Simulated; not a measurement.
# I on Hf(0001): change of the work function, part 3 of 5

Wanted: Δφ(θ) for I/Hf(0001), starting from the hcp site.

Plane-wave DFT, PBE, built-in PAW.

So far, work function, upper face (eV): step 2 (the clean slab) 4.33; step 3 (37 atoms, coverage 0.111 ML, cell 3x3) 4.15.

### 4. The covered slab, k-mesh 6×6×1, coverage 0.25 ML

System of this step: I/Hf(0001). The cell holds 17 atoms: 16 Hf and 1 I. Its edges and angles: a = 6.400 Å, b = 6.400 Å, c = 28.283 Å, α = 90.0°, β = 90.0°, γ = 60.0°. Vacuum lies along c.

Another coverage, to see how the dipoles act on each other as their distance changes.

input.yaml

```yaml
crystal:
  lattice:
    - [6.4, 0.0, 0.0]
    - [3.2, 5.5425625842, 0.0]
    - [0.0, 0.0, 28.282691954]
  atoms:
    - { symbol: Hf, position: [0.3333333333, 0.3333333333, 0.3182158196] }
    - { symbol: Hf, position: [0.0, 0.0, 0.4077122509] }
    - { symbol: Hf, position: [0.3333333333, 0.3333333333, 0.5011601337] }
    - { symbol: Hf, position: [0.0, 0.0, 0.5852329734] }
    - { symbol: Hf, position: [0.3333333333, 0.8333333333, 0.3182158196] }
    - { symbol: Hf, position: [0.0, 0.5, 0.4077122509] }
    - { symbol: Hf, position: [0.3333333333, 0.8333333333, 0.5011601337] }
    - { symbol: Hf, position: [0.0, 0.5, 0.5852329734] }
    - { symbol: Hf, position: [0.8333333333, 0.3333333333, 0.3182158196] }
    - { symbol: Hf, position: [0.5, 0.0, 0.4077122509] }
    - { symbol: Hf, position: [0.8333333333, 0.3333333333, 0.5011601337] }
    - { symbol: Hf, position: [0.5, 0.0, 0.5852329734] }
    - { symbol: Hf, position: [0.8333333333, 0.8333333333, 0.3182158196] }
    - { symbol: Hf, position: [0.5, 0.5, 0.4077122509] }
    - { symbol: Hf, position: [0.8333333333, 0.8333333333, 0.5011601337] }
    - { symbol: Hf, position: [0.5, 0.5, 0.5852329734] }
    - { symbol: I, position: [0.3333333333, 0.3333333333, 0.6817841804] }
kpoints:
  mp_grid: { grid: [6, 6, 1] }
hamiltonian:
  xc: pbe
scf:
  occupations: { method: fermi_dirac, width: 0.1 }
  convergence: { dr2_threshold: 1.0e-08 }
efield:
  axis: 3
  dipole_correction: true
  ramp_position: 0.97
  ramp_width: 0.06
relax:
  f_tol: 0.02
  max_steps: 60
  constraints: [{ sites: [0, 1, 4, 5, 8, 9, 12, 13] }]
output:
  bader: true
  dos: { projected: true, e_range: [-8, 4] }
  write_potential: true
  write_density: true
  volumetric_format: npy
  elf: true
```

Run with:

```console
$ dft run input.yaml --threads 4 --pin off --max-ram 12288MiB --backend cpu --events-out ev --progress --plain --runs-dir out
```

Numbers of over 12 decimals in the logs are rounded to 6 here.

Log:

```text
[...]
Crystal: 17 atoms, lattice volume = 1003.255 Å³
Basis set: ecut = 420 eV, 19655 PW (Γ), exchange–correlation on 90×90×384 points (8 copies of the dense FFT grid, shifted against one another)
Bands: 260, of which v1, the nominal top of the filled ones, is band 217 counted from 1 (216 counted from 0)
Symmetry: 6 space group operations
[...]
k-points: 7 of 36 (time reversal used)
[...]
SCF iter   1: F=—  HF=-259049.481768 eV  |F-HF|=—  |Δ(HF+E_count)|=         —  Δρ=6.28e-3  dr2=8.55e0  ethr=1.77e-3  p=-0.004 e·Å  D=-6.64e-4 V/Å  ΔV_dip=0.02 eV  dr2_dipole=2.91e-1  V_vac-E_F(+/−)=4.42/4.40 eV  ⟨swp⟩=6.9  Hψ=5947  notcnv=0  defer=14
[...]
SCF iter  11: F=-259049.237816 eV  HF=-259049.237816 eV  |F-HF|=3.20e-10  |Δ(HF+E_count)|=   1.37e-9  Δρ=5.50e-7  dr2=6.06e-9  ethr=2.31e-12  p=-0.009 e·Å  D=-1.58e-3 V/Å  ΔV_dip=0.04 eV  dr2_dipole=4.78e-10  V_vac-E_F(+/−)=4.42/4.37 eV  ⟨swp⟩=15.0  Hψ=17909  notcnv=0
SCF 1 converged in 11 iterations: F = -259049.237816 eV  dr2 = 6.06e-9
[...]
relax step   1: F+E_penalty+E_count = -259049.23781586 eV  Δ(F+E_penalty+E_count) = +0.000e0 eV  max|allowed force component| = 1.157e0 eV/Å  Δτ_max = 0.0000 Å  (11 SCF iters, accepted)
[...]
SCF iter   1: F=—  HF=-259049.701443 eV  |F-HF|=—  |Δ(HF+E_count)|=         —  Δρ=6.10e-3  dr2=1.73e0  ethr=3.19e-4  p=-0.009 e·Å  D=-1.58e-3 V/Å  ΔV_dip=0.04 eV  dr2_dipole=2.08e-1  V_vac-E_F(+/−)=4.43/4.39 eV  ⟨swp⟩=1.0  Hψ=5504  notcnv=0  defer=52
[...]
eigensolver tolerance schedule calibrated: the retry pair's looser diagonalisation under-reported the residual by θ = 0.20 (0.20/decade); ethr = c·dr2/N_el runs at the constant in force after the calibration composes with the one it found (an armed cap, an earlier calibration), c = 2.4e-2
[...]
SCF iter   2: F=—  HF=-259049.553684 eV  |F-HF|=—  |Δ(HF+E_count)|=   1.48e-1  Δρ=3.05e-3  dr2=3.03e-1  ethr=9.60e-5  p=0.034 e·Å  D=6.05e-3 V/Å  ΔV_dip=-0.17 eV  dr2_dipole=2.48e-2  V_vac-E_F(+/−)=4.20/4.37 eV  ⟨swp⟩=2.6  Hψ=3527  notcnv=0  defer=52
[...]
SCF iter  11: F=-259049.524052 eV  HF=-259049.524052 eV  |F-HF|=1.96e-8  |Δ(HF+E_count)|=   9.58e-9  Δρ=6.39e-7  dr2=5.10e-9  ethr=1.00e-12  p=0.041 e·Å  D=7.31e-3 V/Å  ΔV_dip=-0.21 eV  dr2_dipole=8.50e-10  V_vac-E_F(+/−)=4.17/4.37 eV  ⟨swp⟩=16.7  Hψ=15144  notcnv=0
SCF 2 converged in 11 iterations: F = -259049.524052 eV  dr2 = 5.10e-9
relax step   2: F+E_penalty+E_count = -259049.52405217 eV  Δ(F+E_penalty+E_count) = -2.862e-1 eV  max|allowed force component| = 5.910e-1 eV/Å  Δτ_max = 0.1574 Å  (11 SCF iters, accepted)
SCF iter   1: F=—  HF=-259049.624033 eV  |F-HF|=—  |Δ(HF+E_count)|=         —  Δρ=2.83e-3  dr2=2.42e-1  ethr=1.35e-3  p=0.041 e·Å  D=7.31e-3 V/Å  ΔV_dip=-0.21 eV  dr2_dipole=1.69e-2  V_vac-E_F(+/−)=4.17/4.37 eV  ⟨swp⟩=4.0  Hψ=4033  notcnv=0  defer=51
[...]
SCF iter  11: F=-259049.587769 eV  HF=-259049.587769 eV  |F-HF|=5.18e-9  |Δ(HF+E_count)|=   4.66e-9  Δρ=2.34e-7  dr2=9.46e-10  ethr=2.31e-12  p=0.079 e·Å  D=1.42e-2 V/Å  ΔV_dip=-0.40 eV  dr2_dipole=5.87e-11  V_vac-E_F(+/−)=3.98/4.38 eV  ⟨swp⟩=10.6  Hψ=13406  notcnv=0
SCF 3 converged in 11 iterations: F = -259049.587769 eV  dr2 = 9.46e-10
relax step   3: F+E_penalty+E_count = -259049.58776949 eV  Δ(F+E_penalty+E_count) = -6.372e-2 eV  max|allowed force component| = 2.988e-1 eV/Å  Δτ_max = 0.1970 Å  (11 SCF iters, accepted)
[...]
relax step   4: F+E_penalty+E_count = -259049.59672026 eV  Δ(F+E_penalty+E_count) = -8.951e-3 eV  max|allowed force component| = 8.291e-2 eV/Å  Δτ_max = 0.0581 Å  (9 SCF iters, accepted)
SCF iter   1: F=—  HF=-259049.598208 eV  |F-HF|=—  |Δ(HF+E_count)|=         —  Δρ=3.32e-4  dr2=5.79e-3  ethr=4.04e-5  p=0.068 e·Å  D=1.23e-2 V/Å  ΔV_dip=-0.35 eV  dr2_dipole=1.16e-3  V_vac-E_F(+/−)=4.03/4.38 eV  ⟨swp⟩=2.0  Hψ=2624  notcnv=0  defer=48
[...]
SCF iter   8: F=-259049.597838 eV  HF=-259049.597838 eV  |F-HF|=5.62e-9  |Δ(HF+E_count)|=   3.22e-8  Δρ=4.53e-7  dr2=2.87e-9  ethr=2.31e-12  p=0.070 e·Å  D=1.27e-2 V/Å  ΔV_dip=-0.36 eV  dr2_dipole=1.41e-10  V_vac-E_F(+/−)=4.02/4.38 eV  ⟨swp⟩=13.4  Hψ=15655  notcnv=0
SCF 5 converged in 8 iterations: F = -259049.597838 eV  dr2 = 2.87e-9
relax step   5: F+E_penalty+E_count = -259049.59783849 eV  Δ(F+E_penalty+E_count) = -1.118e-3 eV  max|allowed force component| = 1.399e-2 eV/Å  Δτ_max = 0.0127 Å  (8 SCF iters, accepted)
[...]
WARN: The output density's exchange-correlation potential varies sharply where the density is thin. Do not read a vacuum level from v_tot or v_xc, or from such a field of the output density. On a cell that repeats whose density bears no net charge and no dipole along the vacuum's axis use v_es (v_loc + v_h of the components); under efield.dipole_correction with no amplitude use v_es + v_field, which holds any externa [...]
SCF converged after 8 iterations
Free energy (F): -259049.597838 eV
[...]
Internal energy: -259048.841029 eV  (E = F + TS)
E sigma→0 (E₀):  -259049.219434 eV
Entropy (-TS):   -0.756810 eV (-44.518 meV/atom)
Fermi energy:    4.949049 eV
Dipole field:    D = 0.012708 V/Å  (p = 0.070457 e·Å, saw-weighted, corrected)
Work function:   Φ+ = 4.0181 eV   Φ− = 4.3775 eV
[...]
--- Forces (eV/Å), atoms counted from 1 ---
  atom   1  Hf     0.00000000    -0.00000000     0.69759018
  atom   2  Hf    -0.00000000     0.00000000    -0.87118658
  atom   3  Hf     0.00000000    -0.00000000     0.00487856
  atom   4  Hf    -0.00000000     0.00000000     0.01398746
  atom   5  Hf    -0.02180903     0.01259145     0.63885273
  atom   6  Hf     0.04386560    -0.02532581    -0.58318407
  atom   7  Hf     0.00660125    -0.00381123     0.00008316
  atom   8  Hf     0.00738535    -0.00426393    -0.00170301
  atom   9  Hf     0.00000000    -0.02518290     0.63885273
  atom  10  Hf    -0.00000000     0.05065163    -0.58318407
  atom  11  Hf     0.00000000     0.00762247     0.00008316
  atom  12  Hf     0.00000000     0.00852787    -0.00170301
  atom  13  Hf     0.02180903     0.01259145     0.63885273
  atom  14  Hf    -0.04386560    -0.02532581    -0.58318407
  atom  15  Hf    -0.00660125    -0.00381123     0.00008316
  atom  16  Hf    -0.00738535    -0.00426393    -0.00170301
  atom  17  I     -0.00000000     0.00000000    -0.00739753
  max |Σ_I F_I| component: 1.85e-5 eV/Å
--- Band table (eV; the first three rows and the last of 7) ---
  k-point 0: bands = [... 213 lower, 5.1160, 5.2225, 5.3603, 5.5851, 5.5851, 5.6552, 5.8458, 5.8458, ... 39 higher]
  k-point 1: bands = [... 213 lower, 5.0860, 5.1292, 5.2179, 5.4440, 5.4526, 5.4791, 5.5897, 5.6364, ... 39 higher]
  k-point 2: bands = [... 213 lower, 4.8451, 4.8695, 4.9368, 4.9958, 5.0345, 5.1917, 5.2502, 5.2618, ... 39 higher]
  k-point 6: bands = [... 213 lower, 4.4434, 4.5325, 4.5354, 4.5839, 4.5958, 4.7500, 4.9081, 5.0299, ... 39 higher]
--- Relaxed structure (5 steps of the walk, 5 accepted, 0 SCFs on fresh bases) ---
  F+E_penalty+E_count = -259049.59783849 eV   max|allowed force component| = 1.399e-2 eV/Å
  atoms:
    - { symbol: Hf, position: [0.333333, 0.333333, 0.318216] }
[...]
- { symbol: Hf, position: [0.333333, 0.333333, 0.504620] }
    - { symbol: Hf, position: [1.5606564773605972e-17, 1.632680918509386e-17, 0.580829] }
    - { symbol: Hf, position: [0.333333, 0.833333, 0.318216] }
    - { symbol: Hf, position: [-2.7755575615628914e-17, 0.5, 0.4077122509] }
    - { symbol: Hf, position: [0.335710, 0.832145, 0.499687] }
    - { symbol: Hf, position: [-0.014167, 0.507084, 0.587987] }
    - { symbol: Hf, position: [0.833333, 0.333333, 0.318216] }
    - { symbol: Hf, position: [0.500000, 1.632680918509386e-17, 0.4077122509] }
    - { symbol: Hf, position: [0.832145, 0.335710, 0.499687] }
    - { symbol: Hf, position: [0.507084, -0.014167, 0.587987] }
    - { symbol: Hf, position: [0.833333, 0.833333, 0.318216] }
    - { symbol: Hf, position: [0.500000, 0.5, 0.4077122509] }
    - { symbol: Hf, position: [0.832145, 0.832145, 0.499687] }
    - { symbol: Hf, position: [0.507084, 0.507084, 0.587987] }
    - { symbol: I, position: [0.333333, 0.333333, 0.670859] }
--- Bader charges: 17 sites ---
  site symbol  charge [e]  shift [e]
     0     Hf     -0.0532     0.0000
     1     Hf      0.0406     0.0000
     2     Hf      0.0837     0.0000
     3     Hf     -0.0768     0.0000
     4     Hf     -0.0566     0.0000
     5     Hf      0.0562     0.0000
     6     Hf      0.1083     0.0000
     7     Hf      0.1177     0.0000
     8     Hf     -0.0566     0.0000
     9     Hf      0.0562     0.0000
    10     Hf      0.1083     0.0000
    11     Hf      0.1178     0.0000
    12     Hf     -0.0566     0.0000
    13     Hf      0.0562     0.0000
    14     Hf      0.1082     0.0000
    15     Hf      0.1177     0.0000
    16      I     -0.6711     0.0000
  estimated error of the sums over rays = 6.7e-4 e
```

Elapsed: 5.2 min, on 4 threads of Intel Xeon Platinum 8375C at 2.90GHz (Ice Lake), shared host; peak memory 5.8 GiB.

The steps of the relaxation:

```tsv
step	energy less that of the first step (eV)	largest force component (eV/Å)
1	0.0000	1.1568
2	-0.2862	0.5910
3	-0.3500	0.2988
4	-0.3589	0.0829
5	-0.3600	0.0140
```

Forces are held to the 6 operations that the run works with; a distortion that breaks them can't arise in this run.

The atoms that moved most (Å):

```tsv
atom	dx	dy	dz	length
I17	0.000	0.000	-0.309	0.309
Hf4	0.000	0.000	-0.125	0.125
Hf8	-0.068	0.039	0.078	0.111
Hf12	0.000	-0.079	0.078	0.111
Hf16	0.068	0.039	0.078	0.111
Hf3	0.000	0.000	0.098	0.098
Hf15	-0.011	-0.007	-0.042	0.044
Hf11	0.000	0.013	-0.042	0.044
```

The relaxed structure:

```
Hf I
1.0
     6.40000    0.00000    0.00000
     3.20000    5.54256    0.00000
     0.00000    0.00000   28.28269
Hf I
16 1
Direct
  0.33333 0.33333 0.31822
  0.00000 0.00000 0.40771
  0.33333 0.33333 0.50462
  0.00000 0.00000 0.58083
  0.33333 0.83333 0.31822
  0.00000 0.50000 0.40771
  0.33571 0.83214 0.49969
  0.98583 0.50708 0.58799
  0.83333 0.33333 0.31822
  0.50000 0.00000 0.40771
  0.83214 0.33571 0.49969
  0.50708 0.98583 0.58799
  0.83333 0.83333 0.31822
  0.50000 0.50000 0.40771
  0.83214 0.83214 0.49969
  0.50708 0.50708 0.58799
  0.33333 0.33333 0.67086
```

This step gave:

```
energy at zero smearing        : -259049.2194 eV
work function, upper face      : 4.018 eV
work function, lower face      : 4.377 eV
dipole along the normal        : 0.07046 e·Å
step between the vacuum levels : -0.3594 eV
```

The density of states has structure finer than the step of the table below, so its rows give means over 0.25 eV, whole bins alone (the curve runs from -8 to 1.98 eV). Peaks (eV: height): -1.200: 44.5, -1.080: 132, -1.020: 66.7, 0.060: 41.5, 0.630: 46.4, 1.050: 51.1, 1.170: 51.0.

Table of density of states by energy, zero at the Fermi level; means over each step:

```tsv
energy (eV)	density of states (states/eV a cell)
-7.00	0.00944
-6.75	0.882
-6.50	1.02
-6.25	1.13
-6.00	1.50
-5.75	2.48
-5.50	3.28
-5.25	2.97
-5.00	2.90
-4.75	6.88
-4.50	4.28
-4.25	8.27
-4.00	10.2
-3.75	8.55
-3.50	9.16
-3.25	7.87
-3.00	12.8
-2.75	10.0
-2.50	16.7
-2.25	14.1
-2.00	13.9
-1.75	7.08
-1.50	15.3
-1.25	19.9
-1.00	39.9
-0.75	20.0
-0.50	15.3
-0.25	19.2
0.00	25.9
0.25	21.3
0.50	28.5
0.75	23.5
1.00	30.0
1.25	25.8
1.50	16.6
1.75	18.2
```

Projected DOS per atom over height of the atomic layer and energy from the Fermi level. Layers: Hf4 Hf4 Hf4 Hf4 I from below.

Values in states/eV, 22 rows by 5 columns, each cell a mean:
```
1.21 1.35 1.39 1.16 0.09
0.90 1.11 1.46 1.32 0.11
1.84 1.42 1.29 1.52 0.10
1.84 1.24 1.12 1.55 0.17
1.91 0.98 0.89 1.51 0.22
1.22 0.73 0.67 1.03 0.11
1.56 1.82 1.69 1.53 0.22
1.03 0.85 0.93 0.97 0.12
0.50 0.66 0.74 0.59 0.20
0.76 0.93 1.06 0.85 0.51
0.63 0.75 0.74 0.52 0.68
0.50 0.69 0.66 0.41 0.74
0.41 0.54 0.48 0.30 1.28
0.27 0.26 0.29 0.56 4.62
0.25 0.25 0.30 0.33 1.69
0.12 0.13 0.10 0.17 0.66
0.13 0.17 0.16 0.19 0.33
0.08 0.12 0.12 0.10 0.10
0.03 0.09 0.10 0.05 0.03
0.01 0.04 0.04 0.02 0.01
0.00 0.00 0.00 0.00 0.00
0.00 0.00 0.00 0.00 0.00
```
Columns: height of the atomic layer (Å) from 9 to 19.0; rows upwards: energy from the Fermi level (eV) from -7.96 to 1.95.

Electrostatic potential energy in the ca plane at fractional y = 0.333, with atoms of Hf and I within 0.2 Å of it. With pseudopotentials it is smooth inside the atoms' cores, unlike the true potential.

Ten even steps from '0' (-29 eV) to '9' (9 eV), each cell a mean:
```
68887788875213688877789999999999999999999999
37898899861000378988899999999999999999999999
27999999850000168999999999999999999999999999
37999999861000278988999999999999999999999999
68888788874112588877889999999999999999999999
88876568887666888765678999999999999999999999
99864457898888998654578999999999999999999999
89864467898888888755678888899999999999999999
78876678887545688877788754568999999999999999
58888889875000268888887445437999999999999999
27999999872000058999986379945899999999999999
27999999872000058999986379945899999999999999
57888889874000268988887446536999999999999999
78887678887534688877788754468999999999999999
88865467898877888765678888889999999999999999
99864457899888998654578999999999999999999999
88875568888767888755678999999999999999999999
```
Columns run along c (16.0 Å, from fractional 0.35 to 0.91 of the cell; values clipped at the 3rd and 97th percentile), rows up along a (6.4 Å). Atoms in or near the plane, at fractional coordinates: Hf at (0.50, 0.33), Hf at (0.50, 0.83), I at (0.67, 0.33).

Valence density in the ca plane at fractional y = 0.333, with atoms of Hf and I within 0.2 Å of it. It is the smooth field of the valence electrons, not physical close to the nuclei.

Ten steps, logarithmic in the rise over the least value, from '0' (0 e/Å³) to '9' (30 e/Å³), each cell a mean:
```
11111111112454211111100000000000000000000000
31111111125887411111000000000000000000000000
41111111126998511111000000000000000000000000
31111111125897411111000000000000000000000000
21111111113554211111100000000000000000000000
11112211001121111122100000000000000000000000
10112321000111111122210000000000000000000000
11112321000111111122110111100000000000000000
11111111001232111111111122211000000000000000
21111110012576411111011245531000000000000000
41111110114899621110012368742100000000000000
41111110114899621110012378852100000000000000
21111110013677411111011246531000000000000000
11111111001233211111111123221000000000000000
11112211000111111122110111110000000000000000
10113321000111111122210000000000000000000000
11112211001111111122100000000000000000000000
```
Columns run along c (16.0 Å, from fractional 0.35 to 0.91 of the cell), rows up along a (6.4 Å). Atoms in or near the plane, at fractional coordinates: Hf at (0.50, 0.33), Hf at (0.50, 0.83), I at (0.67, 0.33).

ELF in the ca plane at fractional y = 0.333, with atoms of Hf and I within 0.2 Å of it. It is the smooth field of the valence electrons, not physical close to the nuclei.

Ten even steps from '0' (0.00) to '9' (0.83), each cell a mean:
```
23432223322665224322222210000000000000000000
42676566326999525765555310000000000000000000
52688887338999626887776421000000000000000000
42676666327999525765555420000000000000000000
23433234323675224432222210000000000000000000
33212212332222243222211111111100000000000000
54223421354223552133211245654310000000000000
44223321353222443223212688887631000000000000
23322212331233223322125887889853100000000000
22554334423798523543247765679974100000000000
42688776426999834775357633368974200000000000
52688776426999834775357633368974200000000000
32564445423798524653247764579974100000000000
23322212431344223321126877889853100000000000
44213321343222343222113688888642000000000000
54223421354334552133211356665320000000000000
34212322332122343223211112221100000000000000
```
Columns run along c (16.0 Å, from fractional 0.35 to 0.91 of the cell), rows up along a (6.4 Å). Atoms in or near the plane, at fractional coordinates: Hf at (0.50, 0.33), Hf at (0.50, 0.83), I at (0.67, 0.33).

The relaxation took 5 steps and lowered the energy by 0.36 eV; the largest force on the free atoms ends at 0.014 eV/Å.

By hand: a sheet of dipoles makes a step −p/(ε₀A) in the electron's potential. With e/ε₀ = 180.95 V·Å, p = 0.07046 e·Å and A = 35.47 Å², that is −180.95 × (0.07046) / 35.47 = -0.359 eV, and the two vacuum levels of the run differ by -0.359 eV.

The covered face has 4.02 eV, -0.31 eV against the clean one; the bare back face has moved by -0.00 eV, a measure of how thin the slab is.

### 5. The covered slab, k-mesh 6×6×1, coverage 0.5 ML

System of this step: I/Hf(0001). The cell holds 18 atoms: 16 Hf and 2 I. Cell: a = 6.400 Å, b = 6.400 Å, c = 28.283 Å, α = 90.0°, β = 90.0°, γ = 60.0°. Vacuum lies along c.

Another coverage, to see how the dipoles act on each other as their distance changes.

input.yaml: that of step 4 with these lines changed.

```diff
@@ -23,2 +23,3 @@
     - { symbol: I, position: [0.3333333333, 0.3333333333, 0.6817841804] }
+    - { symbol: I, position: [0.8333333333, 0.3333333333, 0.6817841804] }
 kpoints:
@@ -45,2 +46 @@
   volumetric_format: npy
-  elf: true
```

Log:

```text
[...]
Crystal: 18 atoms, lattice volume = 1003.255 Å³
Basis set: ecut = 420 eV, 19655 PW (Γ), exchange–correlation on 90×90×384 points (8 copies of the dense FFT grid, shifted against one another)
Bands: 270, of which v1, the nominal top of the filled ones, is band 225 counted from 1 (224 counted from 0)
Symmetry: 4 space group operations
[...]
2     Hf      0.0879     0.0000
     3     Hf      0.1082     0.0000
     4     Hf     -0.0587     0.0000
     5     Hf      0.0585     0.0000
     6     Hf      0.0847     0.0000
     7     Hf      0.3381     0.0001
[...]
14     Hf      0.0847     0.0000
    15     Hf      0.3381     0.0001
    16      I     -0.6093     0.0001
    17      I     -0.6092     0.0001
  estimated error of the sums over rays = 5.6e-4 e
[key lines of the parts left out:]
SCF converged after 8 iterations
Free energy (F): -266563.628007 eV
Fermi energy:    5.469038 eV
Dipole field:    D = 0.022260 V/Å  (p = 0.123416 e·Å, saw-weighted, corrected)
Work function:   Φ+ = 3.7483 eV   Φ− = 4.3779 eV
```

It took 14 min on 4 threads; peak memory 7 GiB; 54 min of CPU time.

Relaxation path:

```tsv
step	energy less that of the first step (eV)	largest force component (eV/Å)
1	0.0000	1.0022
2	-0.5719	0.6455
3	-0.7227	0.2541
4	-0.6888	0.3082
5	-0.7561	0.0418
6	-0.7568	0.0167
```

Relaxation step 4 was tried and not accepted.

The run keeps the 4 symmetry operations that it works with, so distortions that break them were not tested.

The atoms that moved most (Å):

```tsv
atom	dx	dy	dz	length
I18	0.000	-0.204	-0.395	0.445
I17	0.000	-0.204	-0.395	0.445
Hf8	0.000	0.115	0.147	0.186
Hf16	0.000	0.115	0.147	0.186
Hf12	0.000	-0.084	-0.042	0.093
Hf4	0.000	-0.084	-0.042	0.093
Hf7	0.000	-0.014	-0.078	0.079
Hf15	0.000	-0.014	-0.078	0.079
```

Final coordinates:

```xyz
18
Lattice="6.4000 0.0000 0.0000 3.2000 5.5426 0.0000 0.0000 0.0000 28.2827" Properties=species:S:1:pos:R:3
Hf    3.2000    1.8475    9.0000
Hf    0.0000    0.0000   11.5312
Hf    3.2000    1.8838   14.2403
Hf    0.0000   -0.0836   16.5103
Hf    4.8000    4.6188    9.0000
Hf    1.6000    2.7713   11.5312
Hf    4.8000    4.6050   14.0965
Hf    1.6000    2.8859   16.6986
Hf    6.4000    1.8475    9.0000
Hf    3.2000    0.0000   11.5312
Hf    6.4000    1.8838   14.2403
Hf    3.2000   -0.0836   16.5103
Hf    8.0000    4.6188    9.0000
Hf    4.8000    2.7713   11.5312
Hf    8.0000    4.6050   14.0965
Hf    4.8000    2.8859   16.6986
I     3.2000    1.6435   18.8878
I     6.4000    1.6435   18.8878
```

The relaxation took 6 steps and lowered the energy by 0.76 eV; the largest force on the free atoms ends at 0.017 eV/Å.

The covered face has 3.75 eV, -0.58 eV against the clean one; the bare back face has moved by -0.00 eV, a measure of how thin the slab is.

(Part 3 of 5 ends here.)

[Logs are printed without paths, hosts, clocks, repeated set-up lines and the standing remarks that a program may print on its own settings, such as how far it seeks lower states.]

[Hosts, paths, dates, database ids (printed as entryN), source tags and the programs' standing remarks are cut or masked in the printed files.]

[Maps of the electrostatic potential energy from the program leave out the sawtooth potential of an applied field or a dipole correction, so their vacuum need not be flat; planar profiles and work functions include it.]

[The density of states shown here was stored with 400 of the rows of the run's finer table, so its peaks can read low, often by over a quarter, or be missed, and its means over a window can be off by a tenth or more.]
